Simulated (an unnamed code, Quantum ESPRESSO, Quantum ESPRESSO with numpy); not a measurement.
# Sr2SeO (invented, started as alpha-NaFeO2): band edges in two programs, part 3 of 4

How far can the band-edge numbers of Sr2SeO (invented, started as alpha-NaFeO2) be trusted? Compute them twice, with different programs.

Quantum ESPRESSO 7.5 and the unnamed code; DFT PBEsol, scalar-relativistic, plane waves, GBRV ultrasoft pseudopotentials (the session's first sound run).

So far. Step 2 (Ground state, Quantum ESPRESSO): At this level the gap is 1.81 eV on the k-mesh of the self-consistent run, which can miss the band edges.

## 4. Effective masses, Quantum ESPRESSO

The curvature is taken from levels at small steps around each extremum, in 13 directions and at two step lengths.

File bands.in:

```
 &control
  verbosity = 'high'
    calculation='bands',
    prefix='x',
    outdir='./tmp',
    pseudo_dir='./pseudo',
 /
 &system
  nbnd = 26
    ibrav=0,
    nat=4,
    ntyp=3,
    ecutwfc=45.0,
    ecutrho=270.0,
    occupations='fixed',
 /
 &electrons
  diago_full_acc = .true.
  diago_thr_init = 1.0d-9
    conv_thr=1.0d-12,
    mixing_beta=0.7,
    electron_maxstep=100,
 /
ATOMIC_SPECIES
 O      15.9990  O.upf
 Se     78.9710  Se.upf
 Sr     87.6200  Sr.upf
CELL_PARAMETERS angstrom
     1.982431184    1.144557177    6.643391645
    -1.982431184    1.144557177    6.643391645
     0.000000000   -2.289114355    6.643391645
ATOMIC_POSITIONS crystal
 O      0.000000000   0.000000000   0.000000000
 Se     0.500000000   0.500000000   0.500000000
 Sr     0.263458745   0.263458745   0.263458745
 Sr     0.736541255   0.736541255   0.736541255
K_POINTS crystal
 159
   0.000000000 -0.500000000 -0.500000000 1
   0.012620549 -0.512620549 -0.500000000 1
   0.007286477 -0.492713523 -0.514572955 1
   0.042293145 -0.457706855 -0.457706855 1
   0.014076393 -0.503771758 -0.510304635 1
   0.003771758 -0.514076393 -0.489695365 1
   0.038829845 -0.479018306 -0.470094231 1
  -0.020981694 -0.538829845 -0.529905769 1
      [... 151 more points cut here ...]
```

Command:

```console
> OMP_NUM_THREADS=1 mpirun -n 4 pw.x -nk 4 -in bands.in > bands.out
```

Numbers of over 12 decimals in the logs are rounded to 6 here.

What it wrote:

```text
[banner, memory and clock lines left out]
Program PWSCF v.7.5

     Atomic positions and unit cell read from directory:
     ./tmp/x.save/

     Message from routine setup:
     using ibrav=0 with symmetry is DISCOURAGED, use correct ibrav instead

     G-vector sticks info

     bravais-lattice index     =            0
     lattice parameter (alat)  =      13.2786  a.u.
     unit-cell volume          =     610.3421 (a.u.)^3
     number of atoms/cell      =            4
     number of atomic types    =            3
     number of electrons       =        32.00
     number of Kohn-Sham states=           26
     kinetic-energy cutoff     =      45.0000  Ry
     charge density cutoff     =     270.0000  Ry
     Exchange-correlation= SLA  PW   PSX  PSC
                           (   1   4  10   8   0   0   0)

     celldm(1)=  13.278563  celldm(2)=   0.000000  celldm(3)=   0.000000
     celldm(4)=   0.000000  celldm(5)=   0.000000  celldm(6)=   0.000000

     crystal axes: (cart. coord. in units of alat)
               a(1) = (   0.282128   0.162887   0.945448 )
               a(2) = (  -0.282128   0.162887   0.945448 )
               a(3) = (   0.000000  -0.325773   0.945448 )

     reciprocal axes: (cart. coord. in units 2 pi/alat)
               b(1) = (  1.772246  1.023207  0.352567 )
               b(2) = ( -1.772246  1.023207  0.352567 )
               b(3) = (  0.000000 -2.046414  0.352567 )

     PseudoPot. # 1 for O  read from file:
     ./pseudo/O.upf
     Pseudo is Ultrasoft + core correction, Zval =  6.0
     Using radial grid of  737 points,  5 beta functions with:
                l(1) =   0
                l(2) =   0
                l(3) =   1
                l(4) =   1
                l(5) =   2
     Q(r) pseudized with  8 coefficients,  rinner =    0.900   0.900   0.900
                                                       0.900   0.900

     PseudoPot. # 2 for Se read from file:
     ./pseudo/Se.upf
     Pseudo is Ultrasoft + core correction, Zval =  6.0
     Using radial grid of  877 points,  6 beta functions with:
                l(1) =   0
                l(2) =   0
                l(3) =   1
                l(4) =   1
                l(5) =   2
                l(6) =   2
     Q(r) pseudized with  8 coefficients,  rinner =    1.300   1.300   1.300
                                                       1.300   1.300

     PseudoPot. # 3 for Sr read from file:
     ./pseudo/Sr.upf
     Pseudo is Ultrasoft + core correction, Zval = 10.0
     Using radial grid of  883 points,  6 beta functions with:
                l(1) =   0
                l(2) =   0
                l(3) =   1
                l(4) =   1
                l(5) =   2
                l(6) =   2
     Q(r) pseudized with  6 coefficients,  rinner =    1.400   1.400   1.400
                                                       1.400   1.400

     atomic species   valence    mass     pseudopotential
     O                 6.00    15.99900     O ( 1.00)
     Se                6.00    78.97100     Se( 1.00)
     Sr               10.00    87.62000     Sr( 1.00)

     12 Sym. Ops., with inversion, found

   Cartesian axes

     site n.     atom                  positions (alat units)
         1        O      tau(   1) = (   0.0000000   0.0000000   0.0000000  )
         2        Se     tau(   2) = (   0.0000000  -0.0000000   1.4181720  )
         3        Sr     tau(   3) = (   0.0000000  -0.0000000   0.7472596  )
         4        Sr     tau(   4) = (   0.0000000  -0.0000000   2.0890843  )

   Crystallographic axes

     site n.     atom                  positions (cryst. coord.)
         1        O      tau(   1) = (  0.0000000  0.0000000  0.0000000  )
         2        Se     tau(   2) = (  0.5000000  0.5000000  0.5000000  )
         3        Sr     tau(   3) = (  0.2634587  0.2634587  0.2634587  )
         4        Sr     tau(   4) = (  0.7365413  0.7365413  0.7365413  )

     number of k points=   159
                       cart. coord. in units 2pi/alat
        k(    1) = (   0.8861232   0.5116035  -0.3525666), wk =   0.0125786
        k(    2) = (   0.9308567   0.5116035  -0.3525666), wk =   0.0125786
        k(    3) = (   0.8861232   0.5563369  -0.3525666), wk =   0.0125786
        k(    4) = (   0.8861232   0.5116035  -0.3078331), wk =   0.0125786
        k(    5) = (   0.9177545   0.5432348  -0.3525666), wk =   0.0125786
        k(    6) = (   0.9177545   0.4799721  -0.3525666), wk =   0.0125786
        [...]

                       cryst. coord.
        k(    1) = (   0.0000000  -0.5000000  -0.5000000), wk =   0.0125786
        k(    2) = (   0.0126205  -0.5126205  -0.5000000), wk =   0.0125786
        k(    3) = (   0.0072865  -0.4927135  -0.5145730), wk =   0.0125786
        k(    4) = (   0.0422931  -0.4577069  -0.4577069), wk =   0.0125786
        k(    5) = (   0.0140764  -0.5037718  -0.5103046), wk =   0.0125786
        k(    6) = (   0.0037718  -0.5140764  -0.4896954), wk =   0.0125786
        [...]

     Dense  grid:    45689 G-vectors     FFT dimensions: (  72,  72,  72)

     Smooth grid:    24773 G-vectors     FFT dimensions: (  60,  60,  60)

     Check: negative core charge=   -0.000001

     The potential is recalculated from file :
     ./tmp/x.save/charge-density

     negative rho (up, down):  1.318E-01 0.000E+00
     Starting wfcs are   34 randomized atomic wfcs

     Band Structure Calculation
     Davidson diagonalization with overlap

     Computing kpt #:     1  of    40 on this pool

     Computing kpt #:     2  of    40 on this pool

     Computing kpt #:     3  of    40 on this pool

     Computing kpt #:     4  of    40 on this pool

     Computing kpt #:     5  of    40 on this pool

     Computing kpt #:     6  of    40 on this pool

     Computing kpt #:     7  of    40 on this pool

     Computing kpt #:     8  of    40 on this pool

     Computing kpt #:     9  of    40 on this pool

     Computing kpt #:    10  of    40 on this pool

     Computing kpt #:    11  of    40 on this pool

     Computing kpt #:    12  of    40 on this pool

     Computing kpt #:    13  of    40 on this pool

     Computing kpt #:    14  of    40 on this pool

     Computing kpt #:    15  of    40 on this pool

     Computing kpt #:    16  of    40 on this pool

[...]
Computing kpt #:    33  of    40 on this pool

     Computing kpt #:    34  of    40 on this pool

     Computing kpt #:    35  of    40 on this pool

     Computing kpt #:    36  of    40 on this pool

     Computing kpt #:    37  of    40 on this pool

     Computing kpt #:    38  of    40 on this pool

     Computing kpt #:    39  of    40 on this pool

     Computing kpt #:    40  of    40 on this pool

     ethr =  1.00E-09,  avg # of iterations = 35.6

     End of band structure calculation

          k = 0.8861 0.5116-0.3526 (  3108 PWs)   bands (ev):

   -26.1328 -26.1091  -9.4835  -8.5864  -8.2768  -8.2309  -8.1087  -8.0799
    -7.3703  -3.2882   4.3883   5.6040   5.6818   5.7935   6.4813   7.0603
     9.4312  12.7325  12.8141  13.4274  14.2251  14.2982  14.3608  14.8428
    15.9735  16.1749

          k = 0.9309 0.5116-0.3526 (  3115 PWs)   bands (ev):

   -26.1331 -26.1090  -9.4819  -8.5863  -8.2778  -8.2313  -8.1083  -8.0801
    -7.3682  -3.2896   4.3963   5.6047   5.6822   5.7931   6.4762   7.0554
     9.4431  12.6917  12.8354  13.4302  14.2169  14.2723  14.3823  14.8458
    15.9577  16.1528

          k = 0.8861 0.5563-0.3526 (  3115 PWs)   bands (ev):

   -26.1328 -26.1091  -9.4821  -8.5859  -8.2810  -8.2307  -8.1081  -8.0811
    -7.3674  -3.2887   4.3954   5.6047   5.6839   5.7933   6.4763   7.0444
     9.4493  12.7097  12.8207  13.4390  14.2065  14.3043  14.3732  14.8509
    15.9416  16.1632

          k = 0.8861 0.5116-0.3078 (  3118 PWs)   bands (ev):

   -26.1328 -26.1091  -9.4827  -8.5859  -8.2764  -8.2329  -8.1097  -8.0802
    -7.3686  -3.2884   4.3949   5.6055   5.6796   5.7932   6.4726   7.0585
     9.4435  12.6708  12.8467  13.4444  14.2007  14.2353  14.4313  14.8745
    15.9671  16.1575

     [... levels at further points cut ...]
          k = 0.0194-0.0194-0.0194 (  3071 PWs)   bands (ev):

   -26.1908 -26.1146  -9.4002  -8.1268  -8.1256  -8.0690  -8.0501  -8.0471
    -7.5656  -3.5976   4.4043   5.5099   5.5103   6.7892   7.6476   7.6570
     9.9327  11.8045  11.8210  11.8250  12.6334  13.2518  13.2603  13.7615
    14.4593  14.4787

     XML data file, pseudopotentials, collected wavefunctions
```

Numbers from this step:

| Quantity | Value |
| --- | --- |
| gap | 1.772 eV |
| least direct gap at the extrema | 2.262 eV |

Principal masses from central differences at 0.008 and 0.03 1/Å; none where several bands meet, where no mass tensor could be fitted or where the gap at the point is too small for a parabola; 0.04 and 0.08 1/Å away from Γ, extrapolated to zero step, since the plane-wave count jumps with k. Band extrema:

```
      band  point  k1    k2   k3  valleys in the zone  degeneracy  E - E_VBM (eV)  direct gap there (eV)  m1 (m_e)  m2 (m_e)  m3 (m_e)  DOS mass of one valley (m_e)  conductivity mass (m_e)  non-parabolicity (1/eV)
conduction      F   0  -0.5  0.5                    3           1           1.772                  2.371     0.284     0.366      1.36                         0.521                     0.43                        -
conduction      Γ   0     0    0                    1           1           2.262                  2.262      0.25     0.335     0.335                         0.304                    0.301                        -
   valence      Γ   0     0    0                    1           2               0                  2.262         -         -         -                             -                        -                        -
```

Cartesian directions of the cell. Directional masses, by row:

```
      band  point  branch from the edge  offset from the edge (eV)  m along 100 (m_e)  m along 010 (m_e)  m along 001 (m_e)  m along 110 (m_e)  m along 101 (m_e)  m along 011 (m_e)  m along 111 (m_e)
conduction      F                     1                          0              0.511              0.334              0.492              0.635              0.855              0.491               1.16
conduction      Γ                     1                          0              0.335              0.335               0.25              0.335              0.286              0.286              0.301
   valence      Γ                     1                          0               1.16               1.16               1.52               1.16               1.37               0.99               1.62
   valence      Γ                     2                          0              0.223              0.223               1.52              0.223              0.384              0.431              0.295
```

The refined gap is 1.772 eV, 43 meV under the value on the ground-state mesh, which misses an extremum.

## 5. Transport from the interpolated bands, Quantum ESPRESSO

Boltzmann transport with one relaxation time: doping only moves the chemical potential, and τ drops out of the Seebeck and Hall coefficients.

This step: DFT PBEsol, scalar-relativistic, plane waves, GBRV ultrasoft pseudopotentials (Quantum ESPRESSO with numpy post-processing).

This step gave:

* hole density-of-states mass at 300 K: 1.58 m_e, all valleys
* electron density-of-states mass at 300 K: 1.1 m_e, all valleys; rough where light
* gap used: 1.772 eV

Mean of the diagonal. Seebeck coefficient against n-type doping:

```
n-type doping (cm^-3)  300 K (μV/K)  600 K (μV/K)  900 K (μV/K)
               1.0e17          -700          -791          -845
               1.0e18          -502          -593          -648
               3.0e18          -408          -498          -553
               1.0e19          -306          -395          -450
               3.0e19          -216          -303          -356
               1.0e20          -129          -206          -256
               3.0e20         -70.6          -128          -172
               1.0e21         -34.2         -67.2         -97.4
```

Mean of the diagonal. The Seebeck coefficient by p-type doping:

| p-type doping (cm^-3) | 300 K (μV/K) | 600 K (μV/K) | 900 K (μV/K) |
| --- | --- | --- | --- |
| 1.0e17 | 752 | 848 | 897 |
| 1.0e18 | 554 | 649 | 704 |
| 3.0e18 | 460 | 555 | 610 |
| 1.0e19 | 357 | 451 | 506 |
| 3.0e19 | 266 | 358 | 412 |
| 1.0e20 | 174 | 258 | 310 |
| 3.0e20 | 103 | 172 | 220 |
| 1.0e21 | 47.5 | 91.8 | 130 |

Settings: bands on 12×12×12 points, 1089 star functions (5 a point), sums on 81×81×81; no shift of the gap.

## 6. Deformation potentials, Quantum ESPRESSO

Levels of different cells share no zero. Differences between bands need none; single edges are taken against the potential at the nuclei and a deep semicore band.

This step gave:

```
modulus for uniform scaling (Voigt)     : 61.4 GPa
conduction volume potential             : 4.508 eV, from the deepest semicore band
valence volume potential                : 1.787 eV, from the deepest semicore band
bulk modulus                            : 61.4 GPa
volume deformation potential of the gap : 2.721 eV, dE_gap/dlnV
pressure coefficient of the gap         : -45.5 meV/GPa
```

Central differences at +-0.01; hydro per unit volume strain; mean over a degenerate set; potential at the nuclei: smooth potential under a Gaussian of 0.2 Å, mean over atoms; neither reference gives absolute potentials. Deformation, by row:

| strain | band | point | kx (Å⁻¹) | ky (Å⁻¹) | kz (Å⁻¹) | dE/d(strain), from the electrostatic potential at the nuclei (eV) | the same from the deepest semicore band (eV) | lowest branch less the mean (eV) | highest branch less the mean (eV) |
| --- | --- | --- | --- | --- | --- | --- | --- | --- | --- |
| hydro | conduction | F | -0.792 | -0.457 | 0.315 | 3.563 | 4.508 | - | - |
| hydro | conduction | Γ | 0 | 0 | 0 | -2.857 | -1.912 | - | - |
| hydro | valence | Γ | 0 | 0 | 0 | 0.842 | 1.787 | 0 | 0 |
| zz | conduction | F | -0.792 | -0.457 | 0.315 | 3.572 | 4.465 | - | - |
| zz | conduction | Γ | 0 | 0 | 0 | -5.91 | -5.017 | - | - |
| zz | valence | Γ | 0 | 0 | 0 | 5.07 | 5.964 | 0 | 0 |

One per cent more volume, by uniform scaling, moves the gap of 1.77 eV by +27 meV.

## 7. Bands over the whole zone, the unnamed code

This step: DFT PBEsol, scalar-relativistic, plane waves, PAW; PAW set soft_1 (unnamed code).

File input.yaml:

```yaml
crystal:
  lattice:
    - [1.9824311837, 1.1445571774, 6.643391645]
    - [-1.9824311837, 1.1445571774, 6.643391645]
    - [0.0, -2.2891143552, 6.6433916449]
  atoms:
    - { symbol: O, position: [0.0, 0.0, 0.0] }
    - { symbol: Se, position: [0.5, 0.5, 0.5] }
    - { symbol: Sr, position: [0.2634497878, 0.2634497878, 0.2634497878] }
    - { symbol: Sr, position: [0.7365502122, 0.7365502122, 0.7365502122] }
kpoints:
  mp_grid: { grid: [9, 9, 9] }
  band_path:
    path:
      - [[0.0, 0.0, 0.0], [0.5, 0.5, 0.5], [0.81354524, 0.18645476, 0.5]]
      - [[0.5, -0.18645476, 0.18645476], [0.5, 0.0, 0.0], [0.0, 0.0, 0.0], [0.34322738, -0.34322738, 0.0]]
      - [[0.65677262, 0.0, 0.34322738], [0.5, 0.0, 0.5], [0.0, 0.0, 0.0]]
    npoints: 8
hamiltonian:
  xc: pbesol
  pseudopotentials: { kind: paw, paw: { folder: soft_1 }, xc_functional: pbe }
scf:
  occupations: { method: gaussian, width: 0.01 }
  n_extra_bands: 10
output:
  eigenvalues: true
  boltztrap: { nscf_kmesh: [12, 12, 12] }
checkpoint:
  read: start.run
  write: ck
  compress: false
  write_wavefunctions: false
  write_every: 100000
```

Command:

```console
> dft run input.yaml --threads 4 --pin off --max-ram 9216MiB --backend cpu --events-out ev --progress --plain --runs-dir out
```

What it wrote:

```text
Warning: checkpoint.read: basis.xc_grid differs: saved 2, current 1 (points along each axis for each point of the dense box; where the key is left out runs that use forces, runs that use the stress, dielectric runs by a finite field, finite-displacement phonons, runs of phonons.displacement_patterns under a GGA or a meta-GGA, phonons by method: dfpt, dielectric runs by the response, runs on support functions, runs on [...]
[...]
--- Band table (eV; the first three rows and the last of 85) ---
  k-point 0: bands = [... 17 lower, 5.9651, 7.2480, 8.1078, 8.1078, 10.3683, 12.2649, 12.2649, 12.2692, ... 6 higher]
  k-point 1: bands = [... 17 lower, 5.9936, 7.1000, 7.5687, 7.9939, 10.7349, 11.9623, 12.5766, 12.6936, ... 6 higher]
  k-point 2: bands = [... 17 lower, 6.0583, 6.6377, 6.9635, 7.7527, 11.3020, 11.5553, 12.8057, 13.2112, ... 6 higher]
  k-point 84: bands = [... 17 lower, 6.0621, 6.4063, 7.5516, 7.8389, 11.2259, 12.0815, 12.6797, 12.9814, ... 6 higher]
[key lines of the parts left out:]
SCF converged after 7 iterations
Free energy (F): -12976.117367 eV
Fermi energy:    9.016678 eV
```

Wall time 7.4 s (4 threads); peak memory 0.57 GiB.

Numbers from this step:

| Item | Value |
| --- | --- |
| free energy | -12976.1174 eV |
| energy per atom | -3244.0293 eV |
| volume per atom | 22.61 Å³/atom |
| gap on the ground-state mesh | 1.818 eV |
| direct gap on the ground-state mesh | 2.260 eV |

The electronic bands at the labelled points (eV, zero at the Fermi level of the run; v1 is the highest filled band, c1 the lowest empty one):

```csv
point,v4,v3,v2,v1,c1,c2,c3,c4
Γ,-3.05,-1.77,-0.91,-0.91,1.35,3.25,3.25,3.25
halfway,-3.01,-2.36,-1.02,-1.02,1.98,2.94,3.48,3.48
T,-2.96,-2.96,-1.14,-1.14,2.30,3.29,3.93,3.93
halfway,-2.92,-2.23,-2.21,-1.63,1.92,2.74,3.33,4.44
H2,-2.80,-2.60,-2.56,-2.52,2.52,3.44,3.76,4.95
jump to H0,-2.80,-2.60,-2.56,-2.52,2.52,3.44,3.76,4.95
halfway,-2.90,-2.71,-2.44,-2.15,2.60,2.90,4.00,4.62
L,-2.87,-2.71,-2.60,-1.62,2.13,2.41,3.91,5.23
halfway,-2.94,-2.50,-2.14,-1.32,2.31,2.56,3.68,4.30
Γ,-3.05,-1.77,-0.91,-0.91,1.35,3.25,3.25,3.25
halfway,-2.86,-2.57,-2.34,-1.63,2.68,2.77,3.80,3.94
S0,-2.78,-2.65,-2.55,-2.51,2.58,3.48,3.75,4.84
jump to S2,-2.78,-2.65,-2.55,-2.51,2.58,3.48,3.75,4.84
halfway,-2.80,-2.75,-2.25,-2.11,1.52,3.87,4.06,5.31
F,-2.88,-2.77,-2.08,-1.51,0.87,4.17,4.25,4.86
halfway,-2.90,-2.54,-2.31,-1.41,2.11,3.19,3.55,4.24
Γ,-3.05,-1.77,-0.91,-0.91,1.35,3.25,3.25,3.25
```

On this path the gap is indirect, 1.77 eV, with the valence top at Γ and the conduction bottom at F. The least direct gap is 2.26 eV.

(Continued in part 4 of 4.)

[Launcher and loader lines and one remark on files are left out of these logs.]

[Logs are printed without paths, hosts, clocks, repeated set-up lines and the standing remarks that a program may print on its own settings, such as how far it seeks lower states.]

[Hosts, paths, dates, database ids (printed as entryN), source tags and the programs' standing remarks are cut or masked in the printed files.]
